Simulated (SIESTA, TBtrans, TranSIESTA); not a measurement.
# Green-function transport: 11 atomic layers of Si(001), Si-terminated, between Al(100) leads (relaxed at zero bias, lead layers held), part 3 of 3

A study of how the conductance of 11 atomic layers of Si(001), Si-terminated, between Al(100) leads (relaxed at zero bias, lead layers held) changes with the level of theory. The current runs along the third cell vector; the first and last atoms are layers of the leads.

SIESTA 5.4.2, TranSIESTA 5.4.2 and TBtrans 5.4.2; PBE, numerical atomic orbitals (DZP), PseudoDojo norm-conserving files converted to PSML; other levels are named step by step (the session's first sound run).

So far, conductance (G₀): step 5 (T(E) at 0 V) 0.0620; step 7 (case periodic cell) 0.0625; step 9 (case basis SZP, periodic cell) 0.0498; step 11 (LDA PseudoDojo norm-conserving, case functional LDA, periodic …) 0.0721.

**12. Self-consistent junction, 0 V (run 2)**

This step: PBE, numerical atomic orbitals (DZP), PseudoDojo norm-conserving files converted to PSML; periodic run of the junction (SIESTA 5.4.2).

 The transverse mesh named in this case acts in the transmission step alone.

Input file DEV.fdf:

```
SystemLabel DEV
NumberOfAtoms 37
NumberOfSpecies 2
%block ChemicalSpeciesLabel
  1 13 Al
  2 14 Si
%endblock ChemicalSpeciesLabel
LatticeConstant 1.0 Ang
%block LatticeVectors
  4.040000 0.000000 0.000000
  0.000000 4.040000 0.000000
  0.000000 0.000000 39.959286
%endblock LatticeVectors
AtomicCoordinatesFormat Ang
%block AtomicCoordinatesAndAtomicSpecies
  0.000000 0.000000 1.010000 1
  2.020000 2.020000 1.010000 1
  2.020000 0.000000 3.030000 1
  0.000000 2.020000 3.030000 1
  0.000000 0.000000 5.050000 1
  2.020000 2.020000 5.050000 1
  2.020000 0.000000 7.070000 1
  0.000000 2.020000 7.070000 1
  0.000000 0.000000 8.937206 1
  2.020000 2.020000 9.034995 1
  2.020000 0.000000 10.894700 1
  0.000000 2.020000 10.996554 1
  0.000000 0.000000 12.573958 2
  2.020000 0.000000 13.850540 2
  2.020000 2.020000 15.120560 2
  0.000000 2.020000 16.401065 2
  0.000000 0.000000 17.687653 2
  2.020000 0.000000 18.969714 2
  2.020000 2.020000 20.251693 2
  0.000000 2.020000 21.538147 2
  0.000000 0.000000 22.818773 2
  2.020000 0.000000 24.089520 2
  2.020000 2.020000 25.367632 2
  2.020000 0.000000 27.046641 1
  0.000000 2.020000 26.945319 1
  0.000000 0.000000 28.913226 1
  2.020000 2.020000 29.014100 1
  2.020000 0.000000 30.896952 1
  0.000000 2.020000 30.926674 1
  0.000000 0.000000 32.889286 1
  2.020000 2.020000 32.889286 1
  2.020000 0.000000 34.909286 1
  0.000000 2.020000 34.909286 1
  0.000000 0.000000 36.929286 1
  2.020000 2.020000 36.929286 1
  2.020000 0.000000 38.949286 1
  0.000000 2.020000 38.949286 1
%endblock AtomicCoordinatesAndAtomicSpecies
XC.Functional GGA
XC.Authors PBE
PAO.BasisSize DZP
PAO.EnergyShift 0.01 Ry
PAO.SplitNorm 0.15
Mesh.Cutoff 250 Ry
ElectronicTemperature 300 K
Spin non-polarized
MaxSCFIterations 200
SCF.MustConverge true
SCF.DM.Tolerance 0.0001
SCF.H.Tolerance 0.001 eV
SCF.Mixer.Method Pulay
SCF.Mixer.Weight 0.05
SCF.Mixer.History 10
WriteMullikenPop 1
%block kgrid.MonkhorstPack
  6 0 0 0.0
  0 6 0 0.0
  0 0 2 0.0
%endblock kgrid.MonkhorstPack
%block TS.Elecs
  Left
  Right
%endblock TS.Elecs
%block TS.Elec.Left
  HS ELEC.TSHS
  DM-init bulk
  chemical-potential Left
  semi-inf-direction -A3
  electrode-position 1
  bulk true
  Eta 0.0001 eV
  Out-of-core true
  tbt.Out-of-core false
%endblock TS.Elec.Left
%block TS.Elec.Right
  HS ELEC.TSHS
  DM-init bulk
  chemical-potential Right
  semi-inf-direction +A3
  electrode-position end -1
  bulk true
  Eta 0.0001 eV
  Out-of-core true
  tbt.Out-of-core false
%endblock TS.Elec.Right
%block TS.ChemPots
  Left
  Right
%endblock TS.ChemPots
%block TS.ChemPot.Left
  mu V/2
  contour.eq
    begin
      C-Left
      T-Left
    end
%endblock TS.ChemPot.Left
%block TS.Contour.C-Left
  part circle
  from -30.0 eV + V/2 to -10 kT + V/2
  points 25
  method g-legendre
%endblock TS.Contour.C-Left
%block TS.Contour.T-Left
  part tail
  from prev to inf
  points 10
  method g-fermi
%endblock TS.Contour.T-Left
%block TS.ChemPot.Right
  mu -V/2
  contour.eq
    begin
      C-Right
      T-Right
    end
%endblock TS.ChemPot.Right
%block TS.Contour.C-Right
  part circle
  from -30.0 eV - V/2 to -10 kT - V/2
  points 25
  method g-legendre
%endblock TS.Contour.C-Right
%block TS.Contour.T-Right
  part tail
  from prev to inf
  points 10
  method g-fermi
%endblock TS.Contour.T-Right
TS.Elecs.Neglect.Principal true
TS.Contours.Eq.Pole 2.5 eV
%block TS.Contours.nEq
  neq
%endblock TS.Contours.nEq
%block TS.Contour.nEq.neq
  part line
  from -|V|/2 - 5 kT to |V|/2 + 5 kT
  delta 0.02 eV
  method mid-rule
%endblock TS.Contour.nEq.neq
Diag.ParallelOverK true
SaveElectrostaticPotential true
DM.UseSaveDM true
SolutionMethod diagon
TS.HS.Save true
```

Command:

```sh
> OMP_NUM_THREADS=1 mpirun -n 4 siesta DEV.fdf > dense.scf0.out
```

It took 2.6 min on 4 MPI ranks of Arm Neoverse V2, shared host; peak memory 1.7 GiB.

Counted from each run's Fermi level, the end layer's on-site energies lie 0.031 eV from those of the bulk electrode, a small step on average.

**13. T(E) at 0 V (run 2)**

This step: PBE, numerical atomic orbitals (DZP), PseudoDojo norm-conserving files converted to PSML; Hamiltonian of the periodic cell between leads' self-energies (TBtrans 5.4.2).

Input file TBT.fdf:

```
TS.Voltage 0 eV
TBT.HS DEV.TSHS
%block TBT.k
  24 0 0 0.0
  0 24 0 0.0
  0 0 1 0.0
%endblock TBT.k
%block TBT.Contour.line
  from -0.62 eV to 0.62 eV
  delta 0.04 eV
  method mid-rule
%endblock TBT.Contour.line
TBT.T.Bulk true
TBT.DOS.Gf true
TBT.T.Eig 0
TBT.Elecs.Eta 0.0001 eV
%include DEV.fdf
```

Command:

```sh
> OMP_NUM_THREADS=1 mpirun -n 4 tbtrans TBT.fdf > dense.tbt0.out
```

Run time: 4.6 min. Hardware: 4 MPI ranks; peak memory 0.29 GiB.

One spin. Transmission against energy, zero at the Fermi level:

energy (eV), transmission and a bar from the least value:
```
   -0.600      0.129 ###################
   -0.560      0.104 ##############
   -0.520      0.097 #############
   -0.480      0.076 ########
   -0.440      0.067 ######
   -0.400      0.057 ####
   -0.360      0.050 ###
   -0.320      0.041 #
   -0.280      0.036 
   -0.240      0.037 
   -0.200      0.036 
   -0.160      0.041 #
   -0.120      0.044 ##
   -0.080      0.048 ###
   -0.040      0.049 ###
    0.000      0.063 ######
    0.040      0.067 #######
    0.080      0.067 ######
    0.120      0.074 ########
    0.160      0.076 ########
    0.200      0.092 ############
    0.240      0.102 ##############
    0.280      0.107 ###############
    0.320      0.121 ##################
    0.360      0.121 ##################
    0.400      0.128 ###################
    0.440      0.137 #####################
    0.480      0.141 ######################
    0.520      0.162 ##########################
    0.560      0.172 ############################
    0.600      0.180 ##############################
```

The conductance is 0.0596 G0, 3.9 % under that of the case PBE, DZP. Per area that is a resistance of 0.0354 Ω µm².

**14. Levels compared**

This step: transmission of one junction over levels of basis, functional and code, with cost (SIESTA post-processed).

The levels are set side by side. They share one geometry, unless a row names other leads, so they differ by the settings that each row names.

Times from shared hosts. Ladder, by row:

```csv
level,program,"T at E_F, sum over listed spins",conductance (G0),r.m.s. of T(E) from the first row,"core-minutes, all zero-bias steps"
"PBE, DZP",TBtrans,0.06124,0.06199,0,34.43
periodic cell,TBtrans,0.06186,0.06253,0.006031,16.07
"basis SZP, periodic cell",TBtrans,0.04874,0.04978,0.01786,7.68
"functional LDA, periodic cell",TBtrans,0.07173,0.07212,0.01935,16.41
"periodic cell, transverse k mesh 24×24",TBtrans,0.06285,0.05959,0.01356,29.6
```

1e-10 stands for smaller values and for energies where a level's lead has no channel. The transmission by energy, zero at the Fermi level:

```csv
energy (eV),"PBE, DZP",periodic cell,"basis SZP, periodic cell","functional LDA, periodic cell","periodic cell, transverse k mesh …"
-0.600,0.115,0.119,0.0977,0.128,0.129
-0.520,0.0802,0.0746,0.0613,0.0900,0.0967
-0.440,0.0600,0.0639,0.0485,0.0749,0.0668
-0.360,0.0505,0.0493,0.0346,0.0622,0.0500
-0.240,0.0541,0.0591,0.0351,0.0628,0.0369
-0.160,0.0516,0.0509,0.0369,0.0607,0.0409
-0.080,0.0588,0.0602,0.0495,0.0693,0.0478
0.000,0.0612,0.0619,0.0487,0.0717,0.0629
0.080,0.0675,0.0674,0.0560,0.0748,0.0669
0.160,0.0687,0.0675,0.0585,0.0800,0.0759
0.240,0.0784,0.0799,0.0615,0.0971,0.102
0.320,0.114,0.116,0.0798,0.118,0.121
0.360,0.105,0.128,0.100,0.108,0.121
0.440,0.114,0.128,0.0905,0.121,0.137
0.520,0.142,0.149,0.119,0.172,0.162
0.600,0.178,0.184,0.155,0.204,0.180
```

**15. Outcome**

```
conductance, PBE, DZP                                                                : 0.0620 G₀
conductance, periodic cell                                                           : 0.0625 G₀
conductance, basis SZP, periodic cell                                                : 0.0498 G₀
conductance, functional LDA, periodic cell                                           : 0.0721 G₀
conductance, periodic cell, transverse k mesh 24×24                                  : 0.0596 G₀
largest force component left on a free atom in the relaxation shown, at its settings : 0.0726 eV/Å
```

In words: The conductance is 0.0620 G0 by PBE, DZP and spans 0.0498 (basis SZP, periodic cell) to 0.0721 G0 (functional LDA, periodic cell) over the 5 levels of the ladder counted here; side tests aren't counted. So the choice matters moderately. In the case PBE, DZP the junction passes 1.9 % of what the lead's channels allow. Among rungs that give a conductance the cost spans 7.7 to 34 core-minutes on shared hosts, where costs within about 30 % count as alike and the number of cycles enters too; among the ladder's rungs the cheapest within 10 % of the conductance by PBE, DZP is periodic cell, a match at the Fermi level that need not hold over the whole curve. In the case periodic cell, transverse k mesh 24×24 T(E) doesn't run one way near the Fermi level; it lies from 0.048 to 0.067 within 0.08 eV. T(E) is not on one transverse mesh throughout (12×12 and 24×24), so differences between cases hold the meshes' errors too. TranSIESTA warns that the electrodes have fewer than the 20 k-points along the current that it recommends. The first level has open boundaries; rungs on a periodic cell are best compared with each other, since against an open run the change of boundary enters too. The barrier is strained to the lead's lattice, with one termination and registry; semilocal functionals give it too small a gap. Of the session's 17 records, 4 are not shown: repeated electrode runs and relaxations, cycles of the same form as earlier ones, some side tests of settings, or summaries that rest on unsound runs.

[Logs are printed without paths, hosts, clocks, repeated set-up lines and the standing remarks that a program may print on its own settings, such as how far it seeks lower states.]

[Hosts, paths, dates, database ids (printed as entryN), source tags and the programs' standing remarks are cut or masked in the printed files.]
